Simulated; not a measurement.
# Is the response still linear at 0.5 V/Å? 1T-GeI2 monolayer

The dipole of a slab grows in proportion to a weak field along its normal. Does the weak-field slope carry to a strong field?

Set-up. Plane waves with PAW datasets (the program's set soft_1), PBE-D4; atoms held at their relaxed places, 18 Å of vacuum, dipole correction, cell area 15.34 Å², 12×12 k-points, smearing 0.05 eV. Without field the slab has a gap of 2.15 eV.

| run | field (V/Å) | dipole (e·Å) |
| --- | --- | --- |
| run 1 | −0.10 | −0.04831 |
| run 2 | 0.00 | 0.00000 |
| run 3 | 0.10 | 0.04831 |
| run 4 | 0.50 | ? |

**Question.** What value belongs in the row marked “?”, and how far can the other rows tell?

A least-squares line through the 3 rows shown has slope 0.483100 and intercept 0.000000; no row lies more than 0.00001 e·Å off it. A perfect conductor with that slope would be 180.95 × 0.48310 / 15.34 = 5.70 Å thick. At 0.50 it gives 0.483100 × 0.50 + 0.000000 = 0.24155 e·Å, beyond the rows fitted. Rounding and scatter of the rows alone allow about ±0.00002 e·Å there.

The run itself gives 0.24182 e·Å: a miss of +0.00027 e·Å. That is under 1 % of the induced dipole, so the response is still linear.

Caveats: Ions are held, so this is the electronic response. Of the series that stay linear within 1 %, this collection keeps about one in seven, and it keeps all that bend. Spin-orbit coupling is left out, which changes the bands of elements this heavy.

Wall times in the study that this comes from, which may hold more runs than are used here (GeI2, 3 atoms, k-mesh 12×12×1, cutoff 420 eV), all on 4 threads of Arm Neoverse V2, shared host:

| run | level | runs | wall time |
| --- | --- | --- | --- |
| cell relaxation | PBE-D4 | 1 | 36 s |
| SCF, bands and DOS | PBE-D4 | 2 | 11 s each |
| SCF and bands | PBE-D4 | 3 | 8.5 to 8.6 s each |
| SCF and bands | PBE, spin-orbit | 2 | 44 to 54 s each |
